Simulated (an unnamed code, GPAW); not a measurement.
## A Fe chain with an S atom on top of one atom: relaxation, then transmission at several levels

How well does a Fe chain with an S atom on top of one atom conduct once its atoms have relaxed, and how much do cheaper levels lose?

Calculated with GPAW 26.7.0 and the unnamed code; unnamed-code plane waves; relaxation of the junction with the lead ends held; PAW set soft_1, in the first sound run; inputs show where later runs differ.

### 1. Starting point

The cell holds 14 atoms: 13 Fe and 1 S. Its edges and angles: a = 9.000 Å, b = 9.000 Å, c = 29.380 Å, α = 90.0°, β = 90.0°, γ = 90.0°. Regions: left lead, 6 atoms (6 Fe); channel, 2 atoms (1 Fe and 1 S); right lead, 6 atoms (6 Fe). Vacuum lies along a and b. The structure is stacked along c, and the current runs across the ab planes.

### 2. Relaxing the atoms

Transmission follows bond lengths closely, so the atoms between the held lead ends are relaxed first, from a slightly shaken start that lets symmetry break.

The input, input.yaml:

```yaml
crystal:
  lattice:
    - [9.0, 0.0, 0.0]
    - [0.0, 9.0, 0.0]
    - [0.0, 0.0, 29.38]
  atoms:
    - { symbol: Fe, position: [0.5, 0.5, 0.0384615385], spin: 3.0 }
    - { symbol: Fe, position: [0.5, 0.5, 0.1153846154], spin: 3.0 }
    - { symbol: Fe, position: [0.5, 0.5, 0.1923076923], spin: 3.0 }
    - { symbol: Fe, position: [0.5, 0.5, 0.2692307692], spin: 3.0 }
    - { symbol: Fe, position: [0.5023183992, 0.4967350861, 0.3445471508], spin: 3.0 }
    - { symbol: Fe, position: [0.4902500981, 0.4988225595, 0.4243508574], spin: 3.0 }
    - { symbol: Fe, position: [0.5001102421, 0.5017061468, 0.5010448314], spin: 3.0 }
    - { symbol: S, position: [0.7151150698, 0.5088409557, 0.4991045865] }
    - { symbol: Fe, position: [0.5012451769, 0.5091319361, 0.5768064135], spin: 3.0 }
    - { symbol: Fe, position: [0.5003809817, 0.4982937349, 0.6541877398], spin: 3.0 }
    - { symbol: Fe, position: [0.5, 0.5, 0.7307692308], spin: 3.0 }
    - { symbol: Fe, position: [0.5, 0.5, 0.8076923077], spin: 3.0 }
    - { symbol: Fe, position: [0.5, 0.5, 0.8846153846], spin: 3.0 }
    - { symbol: Fe, position: [0.5, 0.5, 0.9615384615], spin: 3.0 }
magnetization:
  spin_polarized: true
kpoints:
  mp_grid: { grid: [1, 1, 3] }
hamiltonian:
  xc: pbe
  pseudopotentials: { kind: paw, paw: { folder: soft_1 } }
scf:
  occupations: { method: fermi_dirac, width: 0.1 }
relax:
  f_tol: 0.03
  max_steps: 80
  constraints: [{ sites: [0, 1, 2, 3, 10, 11, 12, 13] }]
```

Launch:

```bash
dft run input.yaml --threads 4 --pin off --max-ram 8192MiB --backend cpu --events-out ev --progress --plain --runs-dir out
```

Numbers of over 12 decimals in the logs are rounded to 6 here.

What it wrote:

```text
Engine: dft, aarch64-unknown-linux-gnu
Pseudopotentials: kind: paw
Pseudopotential: Fe, paw, valence charge 16, recommended cutoff 420 eV (normal), soft_1/Fe.paw
Pseudopotential: S, paw, valence charge 6, recommended cutoff 420 eV (normal), soft_1/S.paw
Functional definition: PBE
  parameter kappa = 0.804
  parameter beta = 0.066725
  exchange = pbe_x(kappa = kappa, mu = beta*pi^2/3)
  correlation = pbe_c(beta = beta)
Crystal: 14 atoms, lattice volume = 2379.780 Å³
Basis set: ecut = 420 eV, 46463 PW (Γ), exchange–correlation on 128×128×400 points (8 copies of the dense FFT grid, shifted against one another)
Bands: 152, of which v1, the nominal top of the filled ones, is band 107 counted from 1 (106 counted from 0)
Symmetry: 1 space group operations
Space group: P1 (ITA 1), of the structure as read, at distance tolerance 1.3e-4 Å
Magnetic group: BNS 1.1 (UNI 1), of the structure as read, at distance tolerance 1.3e-4 Å
k-points: 2 of 3 (time reversal used)
Non-local potential: Fe, projectors of the file, l = 0: 3, l = 1: 2, l = 2: 3, l = 3: 1
Non-local potential: S, projectors of the file, l = 0: 2, l = 1: 2, l = 2: 1
PAW form: soft (Blöchl's): semilocal exchange-correlation on the pseudo side does not see the compensation charge
PAW one-centre angular grid: Fe, 590 points (default); XC on 64 Gauss nodes
PAW one-centre angular grid: S, 110 points (default); XC on 64 Gauss nodes
Initial density: superposition of atomic densities (neutral atoms: chi_scale 0, normalization atom)
Starting moments: Σ|m| = 39 μB on 13 of 14 sites
Initial wavefunctions: pseudopotential atomic-orbital guess
Functional: x = pbe(κ = 0.804, μ = 0.219515), c = pbe(β = 0.066725)
SCF iter   1: F=—  HF=-59095.387185 eV  |F-HF|=—  |Δ(HF+E_count)|=         —  Δρ=2.30e-2 (↑2.30e-2 ↓1.57e-2)  dr2=2.09e1  dr2_m=4.96e0  M=43.926 μB ∫|m|=44.009 μB  β_m=0.30  ethr=3.10e-3  ⟨swp⟩=9.8  Hψ=2792  notcnv=0  defer=13
Mixer restart at iter 1: flushing history
preconditioner: auto → LDOS  [metal: Δε(μ)=0.021 eV  Ē_g=4.135 eV  σ=0.100 eV  W_gap=0.05  n_scr=252 (ndim 8)  ℏωp=8.0 eV  f_vac=0.737  D(μ)=37.72/eV (n_scr^D=218)]
spin=Collinear: LDOS preconditioning applied to the charge; magnetization (m = ρ↑ − ρ↓) channel mixes plain (no charge-response kernel on spin).
SCF iter   2: F=—  HF=-59100.608833 eV  |F-HF|=—  |Δ(HF+E_count)|=    5.22e0  Δρ=1.21e-2 (↑1.21e-2 ↓1.21e-2)  dr2=6.47e0  dr2_m=2.35e0  M=43.977 μB ∫|m|=44.083 μB  β_m=0.51  ethr=3.10e-3  ⟨swp⟩=3.0  Hψ=1135  notcnv=0  defer=30
SCF iter   3: F=—  HF=-59107.019988 eV  |F-HF|=—  |Δ(HF+E_count)|=    6.41e0  Δρ=3.12e-3 (↑2.59e-3 ↓3.12e-3)  dr2=3.21e-1  dr2_m=1.30e-1  M=43.501 μB ∫|m|=43.701 μB  β_m=0.58  ethr=3.02e-3  ⟨swp⟩=3.0  Hψ=1050  notcnv=0  defer=30
SCF iter   4: F=—  HF=-59107.913681 eV  |F-HF|=—  |Δ(HF+E_count)|=   8.94e-1  Δρ=1.68e-3 (↑1.68e-3 ↓1.38e-3)  dr2=7.63e-2  dr2_m=2.77e-2  M=43.169 μB ∫|m|=43.429 μB  β_m=0.65  ethr=1.50e-4  ⟨swp⟩=4.5  Hψ=1202  notcnv=0  defer=25
SCF iter   5: F=—  HF=-59108.010003 eV  |F-HF|=—  |Δ(HF+E_count)|=         —  Δρ=1.36e-3 (↑1.03e-3 ↓1.36e-3)  dr2=2.30e-2  dr2_m=2.61e-2  M=42.836 μB ∫|m|=43.118 μB  β_m=0.65  ethr=3.57e-5  ⟨swp⟩=2.0  Hψ=995  notcnv=0  defer=25
SCF iter   6: F=—  HF=-59108.028891 eV  |F-HF|=—  |Δ(HF+E_count)|=   1.89e-2  Δρ=5.34e-4 (↑4.53e-4 ↓5.34e-4)  dr2=1.63e-3  dr2_m=4.56e-3  M=42.720 μB ∫|m|=43.014 μB  β_m=0.82  ethr=1.07e-5  ⟨swp⟩=2.0  Hψ=906  notcnv=0  defer=25
SCF iter   7: F=—  HF=-59108.033407 eV  |F-HF|=—  |Δ(HF+E_count)|=   4.52e-3  Δρ=3.00e-4 (↑8.67e-5 ↓3.00e-4)  dr2=1.29e-3  dr2_m=5.28e-4  M=42.674 μB ∫|m|=42.974 μB  β_m=0.91  ethr=7.61e-7  ⟨swp⟩=2.5  Hψ=1148  notcnv=0  defer=25
SCF iter   8: F=—  HF=-59108.034522 eV  |F-HF|=—  |Δ(HF+E_count)|=   1.12e-3  Δρ=2.10e-4 (↑9.88e-5 ↓2.10e-4)  dr2=7.13e-4  dr2_m=2.46e-4  M=42.660 μB ∫|m|=42.965 μB  β_m=0.96  ethr=6.03e-7  ⟨swp⟩=2.5  Hψ=1218  notcnv=0  defer=25
SCF iter   9: F=—  HF=-59108.036128 eV  |F-HF|=—  |Δ(HF+E_count)|=   1.61e-3  Δρ=1.98e-4 (↑1.19e-4 ↓1.98e-4)  dr2=1.09e-3  dr2_m=2.40e-4  M=42.661 μB ∫|m|=42.968 μB  β_m=0.97  ethr=3.33e-7  ⟨swp⟩=2.0  Hψ=1106  notcnv=0  defer=25
SCF iter  10: F=—  HF=-59108.037215 eV  |F-HF|=—  |Δ(HF+E_count)|=   1.09e-3  Δρ=1.64e-4 (↑5.72e-5 ↓1.64e-4)  dr2=2.78e-4  dr2_m=1.72e-4  M=42.651 μB ∫|m|=42.961 μB  β_m=0.98  ethr=3.33e-7  ⟨swp⟩=2.2  Hψ=1103  notcnv=0  defer=25
SCF iter  11: F=—  HF=-59108.037933 eV  |F-HF|=—  |Δ(HF+E_count)|=   7.18e-4  Δρ=1.61e-4 (↑4.08e-5 ↓1.61e-4)  dr2=2.63e-4  dr2_m=1.51e-4  M=42.653 μB ∫|m|=42.961 μB  β_m=0.99  ethr=1.30e-7  ⟨swp⟩=2.0  Hψ=1062  notcnv=0  defer=25
SCF iter  12: F=—  HF=-59108.038762 eV  |F-HF|=—  |Δ(HF+E_count)|=   8.29e-4  Δρ=1.56e-4 (↑2.72e-5 ↓1.56e-4)  dr2=1.48e-4  dr2_m=1.39e-4  M=42.652 μB ∫|m|=42.961 μB  β_m=1.00  ethr=1.23e-7  ⟨swp⟩=2.0  Hψ=1092  notcnv=0  defer=25
SCF iter  13: F=—  HF=-59108.039222 eV  |F-HF|=—  |Δ(HF+E_count)|=   4.60e-4  Δρ=1.59e-4 (↑1.58e-5 ↓1.59e-4)  dr2=1.30e-4  dr2_m=1.43e-4  M=42.651 μB ∫|m|=42.960 μB  β_m=1.00  ethr=6.92e-8  ⟨swp⟩=2.0  Hψ=957  notcnv=0  defer=25
SCF iter  14: F=—  HF=-59108.039584 eV  |F-HF|=—  |Δ(HF+E_count)|=   3.62e-4  Δρ=1.59e-4 (↑9.54e-6 ↓1.59e-4)  dr2=1.08e-4  dr2_m=1.45e-4  M=42.652 μB ∫|m|=42.960 μB  β_m=0.13  ethr=6.07e-8  ⟨swp⟩=2.2  Hψ=932  notcnv=0  defer=25
SCF iter  15: F=-59108.040389 eV  HF=-59108.040166 eV  |F-HF|=2.23e-4  |Δ(HF+E_count)|=   5.82e-4  Δρ=1.57e-4 (↑9.90e-6 ↓1.57e-4)  dr2=1.10e-4  dr2_m=1.42e-4  M=42.651 μB ∫|m|=42.959 μB  β_m=1.00  ethr=5.06e-8  ⟨swp⟩=2.2  Hψ=1025  notcnv=0  defer=25
SCF iter  16: F=-59108.041073 eV  HF=-59108.040846 eV  |F-HF|=2.27e-4  |Δ(HF+E_count)|=   6.79e-4  Δρ=1.60e-4 (↑1.25e-5 ↓1.60e-4)  dr2=1.13e-4  dr2_m=1.46e-4  M=42.650 μB ∫|m|=42.959 μB  β_m=0.56  ethr=5.06e-8  ⟨swp⟩=2.0  Hψ=1093  notcnv=0  defer=25
SCF iter  17: F=-59108.042048 eV  HF=-59108.041854 eV  |F-HF|=1.94e-4  |Δ(HF+E_count)|=   1.01e-3  Δρ=1.47e-4 (↑7.79e-6 ↓1.47e-4)  dr2=9.66e-5  dr2_m=1.25e-4  M=42.646 μB ∫|m|=42.955 μB  β_m=1.00  ethr=5.06e-8  ⟨swp⟩=2.0  Hψ=1094  notcnv=0  defer=25
SCF iter  18: F=-59108.043136 eV  HF=-59108.043042 eV  |F-HF|=9.38e-5  |Δ(HF+E_count)|=   1.19e-3  Δρ=1.10e-4 (↑1.47e-5 ↓1.10e-4)  dr2=7.67e-5  dr2_m=7.12e-5  M=42.643 μB ∫|m|=42.953 μB  β_m=0.66  ethr=4.51e-8  ⟨swp⟩=2.5  Hψ=1105  notcnv=0  defer=25
SCF iter  19: F=-59108.043653 eV  HF=-59108.043646 eV  |F-HF|=7.15e-6  |Δ(HF+E_count)|=   6.04e-4  Δρ=8.49e-5 (↑1.17e-5 ↓8.49e-5)  dr2=1.04e-4  dr2_m=4.22e-5  M=42.635 μB ∫|m|=42.946 μB  β_m=1.00  ethr=3.58e-8  ⟨swp⟩=3.0  Hψ=1396  notcnv=0  defer=20
[...]
relax step   9: F+E_penalty+E_count = -59109.52397807 eV  Δ(F+E_penalty+E_count) = -4.085e-3 eV  max|allowed force component| = 1.571e-1 eV/Å  Δτ_max = 0.1202 Å  (12 SCF iters, dr2 threshold 3.34e-6 eV, accepted)
relax step  10: F+E_penalty+E_count = -59109.52890133 eV  Δ(F+E_penalty+E_count) = -4.923e-3 eV  max|allowed force component| = 1.073e-1 eV/Å  Δτ_max = 0.0728 Å  (9 SCF iters, dr2 threshold 1.43e-5 eV, accepted)
relax step  11: F+E_penalty+E_count = -59109.52886102 eV  Δ(F+E_penalty+E_count) = +4.032e-5 eV  max|allowed force component| = 8.999e-2 eV/Å  Δτ_max = 0.1194 Å  (13 SCF iters, dr2 threshold 5.37e-6 eV, rejected (line search))
relax step  12: F+E_penalty+E_count = -59109.52891731 eV  Δ(F+E_penalty+E_count) = -1.598e-5 eV  max|allowed force component| = 1.069e-1 eV/Å  Δτ_max = 0.0000 Å  (19 SCF iters, accepted)
relax step  13: F+E_penalty+E_count = -59109.52887799 eV  Δ(F+E_penalty+E_count) = +3.933e-5 eV  max|allowed force component| = 9.015e-2 eV/Å  Δτ_max = 0.1185 Å  (13 SCF iters, dr2 threshold 5.33e-6 eV, rejected (line search))
relax step  14: F+E_penalty+E_count = -59109.53291615 eV  Δ(F+E_penalty+E_count) = -3.999e-3 eV  max|allowed force component| = 3.894e-2 eV/Å  Δτ_max = 0.0593 Å  (17 SCF iters, accepted)
SCF iter   1: F=—  HF=-59109.528196 eV  |F-HF|=—  |Δ(HF+E_count)|=         —  Δρ=7.47e-4 (↑2.60e-4 ↓7.47e-4)  dr2=5.34e-3  dr2_m=4.01e-3  M=42.683 μB ∫|m|=43.344 μB  β_m=0.65  ethr=3.06e-5  ⟨swp⟩=3.2  Hψ=1406  notcnv=0  defer=18
preconditioner: auto → LDOS  [metal: Δε(μ)=0.003 eV  Ē_g=4.170 eV  σ=0.100 eV  W_gap=0.01  n_scr=84 (ndim 8)  ℏωp=8.0 eV  f_vac=0.758  D(μ)=28.25/eV (n_scr^D=128)]
spin=Collinear: LDOS preconditioning applied to the charge; magnetization (m = ρ↑ − ρ↓) channel mixes plain (no charge-response kernel on spin).
SCF iter   2: F=—  HF=-59109.532242 eV  |F-HF|=—  |Δ(HF+E_count)|=   4.05e-3  Δρ=2.58e-4 (↑1.06e-4 ↓2.58e-4)  dr2=6.64e-4  dr2_m=5.78e-4  M=42.685 μB ∫|m|=43.346 μB  β_m=0.56  ethr=2.50e-6  ⟨swp⟩=2.0  Hψ=1214  notcnv=0  defer=21
SCF iter   3: F=—  HF=-59109.533141 eV  |F-HF|=—  |Δ(HF+E_count)|=   8.99e-4  Δρ=1.02e-4 (↑6.02e-5 ↓1.02e-4)  dr2=9.06e-5  dr2_m=1.07e-4  M=42.684 μB ∫|m|=43.345 μB  β_m=0.67  ethr=3.10e-7  ⟨swp⟩=2.0  Hψ=1045  notcnv=0  defer=21
SCF iter   4: F=—  HF=-59109.533366 eV  |F-HF|=—  |Δ(HF+E_count)|=   2.25e-4  Δρ=2.74e-5 (↑2.06e-5 ↓2.74e-5)  dr2=1.40e-5  dr2_m=8.90e-6  M=42.685 μB ∫|m|=43.346 μB  β_m=0.76  ethr=4.23e-8  ⟨swp⟩=2.0  Hψ=1102  notcnv=0  defer=21
SCF iter   5: F=—  HF=-59109.533387 eV  |F-HF|=—  |Δ(HF+E_count)|=   2.09e-5  Δρ=1.76e-5 (↑1.76e-5 ↓1.56e-5)  dr2=1.03e-5  dr2_m=2.72e-6  M=42.685 μB ∫|m|=43.346 μB  β_m=0.78  ethr=6.55e-9  ⟨swp⟩=2.0  Hψ=1102  notcnv=0  defer=21
SCF iter   6: F=—  HF=-59109.533388 eV  |F-HF|=—  |Δ(HF+E_count)|=   1.34e-6  Δρ=8.15e-6 (↑4.41e-6 ↓8.15e-6)  dr2=1.12e-6  dr2_m=4.48e-7  M=42.685 μB ∫|m|=43.346 μB  β_m=0.85  ethr=4.81e-9  ⟨swp⟩=2.0  Hψ=1061  notcnv=0  defer=21
SCF iter   7: F=—  HF=-59109.533389 eV  |F-HF|=—  |Δ(HF+E_count)|=   1.07e-6  Δρ=5.50e-6 (↑2.50e-6 ↓5.50e-6)  dr2=4.42e-7  dr2_m=1.99e-7  M=42.685 μB ∫|m|=43.346 μB  β_m=0.93  ethr=5.22e-10  ⟨swp⟩=2.0  Hψ=1100  notcnv=0  defer=21
SCF iter   8: F=—  HF=-59109.533390 eV  |F-HF|=—  |Δ(HF+E_count)|=   6.67e-7  Δρ=3.86e-6 (↑2.42e-6 ↓3.86e-6)  dr2=3.69e-7  dr2_m=8.74e-8  M=42.685 μB ∫|m|=43.346 μB  β_m=0.96  ethr=2.06e-10  ⟨swp⟩=2.0  Hψ=1102  notcnv=0  defer=21
SCF iter   9: F=—  HF=-59109.533390 eV  |F-HF|=—  |Δ(HF+E_count)|=   3.13e-7  Δρ=2.46e-6 (↑9.22e-7 ↓2.46e-6)  dr2=8.48e-8  dr2_m=3.64e-8  M=42.685 μB ∫|m|=43.346 μB  β_m=0.98  ethr=1.72e-10  ⟨swp⟩=2.0  Hψ=1096  notcnv=0  defer=21
SCF iter  10: F=—  HF=-59109.533390 eV  |F-HF|=—  |Δ(HF+E_count)|=   1.70e-7  Δρ=1.69e-6 (↑5.99e-7 ↓1.69e-6)  dr2=4.84e-8  dr2_m=1.63e-8  M=42.685 μB ∫|m|=43.346 μB  β_m=0.99  ethr=3.96e-11  ⟨swp⟩=2.0  Hψ=1102  notcnv=0  defer=21
SCF iter  11: F=—  HF=-59109.533391 eV  |F-HF|=—  |Δ(HF+E_count)|=   9.75e-8  Δρ=1.30e-6 (↑7.26e-7 ↓1.30e-6)  dr2=3.61e-8  dr2_m=1.13e-8  M=42.685 μB ∫|m|=43.346 μB  β_m=0.99  ethr=2.26e-11  ⟨swp⟩=2.0  Hψ=1102  notcnv=0  defer=21
SCF iter  12: F=-59109.533391 eV  HF=-59109.533391 eV  |F-HF|=6.70e-8  |Δ(HF+E_count)|=   4.74e-8  Δρ=1.58e-6 (↑5.05e-7 ↓1.58e-6)  dr2=7.92e-8  dr2_m=1.20e-8  M=42.685 μB ∫|m|=43.346 μB  ethr=1.69e-11  ⟨swp⟩=2.0  Hψ=1884  notcnv=0
SCF 15 converged in 12 iterations: F = -59109.533391 eV  dr2 = 7.92e-8
relax step  15: F+E_penalty+E_count = -59109.53339052 eV  Δ(F+E_penalty+E_count) = -4.744e-4 eV  max|allowed force component| = 5.829e-3 eV/Å  Δτ_max = 0.0258 Å  (12 SCF iters, accepted)
SCF converged after 12 iterations
Magnetization: 42.6852 μB (128.3426 up, 85.6574 down)
Absolute magnetization: 43.3471 μB (∫|ρ↑−ρ↓|, with the PAW one-centre terms)
Spin contamination: 0.4095 ħ² per cell (⟨S²⟩ above its minimum at these occupations)
Per-site moments (μB) at R_I (Å): [(2.958091, 0.932250), (2.950476, 0.932250), (2.956262, 0.932250), (3.036940, 0.932250), (3.040664, 0.934049), (2.762330, 0.927701), (2.822850, 0.911398), (0.052678, 0.911398), (2.753794, 0.928816), (3.035924, 0.937094), (3.027775, 0.932250), (2.956926, 0.932250), (2.950885, 0.932250), (2.956545, 0.932250)]
Free energy (F): -59109.533391 eV
Harris-Foulkes:  -59109.533391 eV  (|F-HF|=6.70e-8)
Internal energy: -59108.612029 eV  (E = F + TS)
E sigma→0 (E₀):  -59109.072710 eV
Entropy (-TS):   -0.921362 eV (-65.812 meV/atom)
Fermi energy:    -2.381542 eV
--- Per-component energies (eV) ---
  E_band       = -7173.644040
  E_kinetic    = 4347.173206
  E_local      = -83539.547959  (includes V_loc(G=0)·N_el)
  E_nonlocal   = 3916.911090
  E_hartree    = 37162.593578
  E_xc         = -1464.728098
  E_vxc        = -1843.878089  (∫ρ·V_xc dr)
  E_paw        = -18656.262048  (= ΣΔE_a)
  E_vpaw       = -4379.490468  (= ΣTr[D̂ρ^β])
  E_aug_tail   = -0.013475  (compensation charges beyond the density's cutoff)
  E_ewald      = -874.738324
  E_smearing   = -0.921362  (= −TS)
  E_closure    = -0.000000  (closes the sum)
  Σ components = -59109.533391   (vs F -59109.533391, Δ=0.00e0)
--- Forces (eV/Å), atoms counted from 1 ---
  atom   1  Fe    -0.00012309     0.00029369    -0.09787582
  atom   2  Fe     0.00665796     0.00246420    -0.16871831
  atom   3  Fe    -0.01462404    -0.00978507     0.82004591
  atom   4  Fe     0.00515272     0.00662693     0.10283826
  atom   5  Fe    -0.00037169     0.00154520    -0.00582909
  atom   6  Fe     0.00302039    -0.00063743     0.00394727
  atom   7  Fe     0.00574125    -0.00024646    -0.00081790
  atom   8  S     -0.00454873    -0.00329048    -0.00122187
  atom   9  Fe     0.00068205     0.00218719     0.00560307
  atom  10  Fe    -0.00049643     0.00091034     0.00224435
  atom  11  Fe     0.00835138     0.00777425    -0.15709958
  atom  12  Fe    -0.01749167    -0.01095259    -0.74244603
  atom  13  Fe     0.00641539     0.00260605     0.12947763
  atom  14  Fe     0.00169762     0.00062652     0.10981472
  max |Σ_I F_I| component: 1.22e-4 eV/Å
--- Relaxed structure (15 steps of the walk, 13 accepted, 0 SCFs on fresh bases) ---
  F+E_penalty+E_count = -59109.53339052 eV   max|allowed force component| = 5.829e-3 eV/Å
  atoms:
    - { symbol: Fe, position: [0.5, 0.5, 0.038462] }
    - { symbol: Fe, position: [0.5, 0.5, 0.115385] }
    - { symbol: Fe, position: [0.5, 0.5, 0.192308] }
    - { symbol: Fe, position: [0.5, 0.5, 0.269231] }
    - { symbol: Fe, position: [0.483710, 0.496202, 0.364484] }
    - { symbol: Fe, position: [0.579161, 0.527177, 0.435160] }
    - { symbol: Fe, position: [0.451548, 0.460170, 0.502853] }
    - { symbol: S, position: [0.696219, 0.479515, 0.501195] }
    - { symbol: Fe, position: [0.583646, 0.528363, 0.567982] }
    - { symbol: Fe, position: [0.479463, 0.494839, 0.637659] }
    - { symbol: Fe, position: [0.5, 0.5, 0.730769] }
    - { symbol: Fe, position: [0.5, 0.5, 0.807692] }
    - { symbol: Fe, position: [0.5, 0.5, 0.884615] }
    - { symbol: Fe, position: [0.5, 0.5, 0.961538] }
```

Elapsed: 23 min, on 4 threads of Arm Neoverse V1, shared host; peak memory 5.1 GiB.

The steps of the relaxation:

| step | energy less that of the first step (eV) | largest force component (eV/Å) |
| --- | --- | --- |
| 1 | 0.0000 | 2.0617 |
| 2 | -0.2501 | 1.1768 |
| 3 | -0.6256 | 0.6213 |
| 4 | -1.0984 | 0.6521 |
| 5 | -1.3654 | 0.2964 |
| 6 | -1.4153 | 0.2185 |
| 7 | -1.4527 | 0.1289 |
| 8 | -1.4761 | 0.0980 |
| 9 | -1.4802 | 0.1571 |
| 10 | -1.4851 | 0.1073 |
| 11 | -1.4851 | 0.0900 |
| 12 | -1.4851 | 0.1069 |
| 13 | -1.4851 | 0.0901 |
| 14 | -1.4891 | 0.0389 |
| 15 | -1.4896 | 0.0058 |

Relaxation steps 11, 13 were tried and not accepted.

The atoms that moved most (Å):

| atom | dx | dy | dz | length |
| --- | --- | --- | --- | --- |
| Fe6 | 0.800 | 0.255 | 0.318 | 0.898 |
| Fe9 | 0.742 | 0.173 | -0.259 | 0.804 |
| Fe5 | -0.167 | -0.005 | 0.586 | 0.609 |
| Fe7 | -0.437 | -0.374 | 0.053 | 0.578 |
| Fe10 | -0.188 | -0.031 | -0.486 | 0.522 |
| S8 | -0.170 | -0.264 | 0.061 | 0.320 |

This step gave:

```yaml
free_energy: -59109.5334 eV
smearing_term_ts: 0.9214 eV
magnetization: 42.69 μB
absolute_magnetization: 43.35 μB
symmetry_operations: 1
```

Site moment by atom:

| atom | site moment (μB) |
| --- | --- |
| Fe1 | 2.96 |
| Fe2 | 2.95 |
| Fe3 | 2.96 |
| Fe4 | 3.04 |
| Fe5 | 3.04 |
| Fe6 | 2.76 |
| Fe7 | 2.82 |
| S8 | 0.05 |
| Fe9 | 2.75 |
| Fe10 | 3.04 |
| Fe11 | 3.03 |
| Fe12 | 2.96 |
| Fe13 | 2.95 |
| Fe14 | 2.96 |

The relaxation lowered the energy of the cell by 1.49 eV.

(Part 1 of 4 ends here.)

[Logs are printed without paths, hosts, clocks, repeated set-up lines and the standing remarks that a program may print on its own settings, such as how far it seeks lower states.]

[Hosts, paths, dates, database ids (printed as entryN), source tags and the programs' standing remarks are cut or masked in the printed files.]
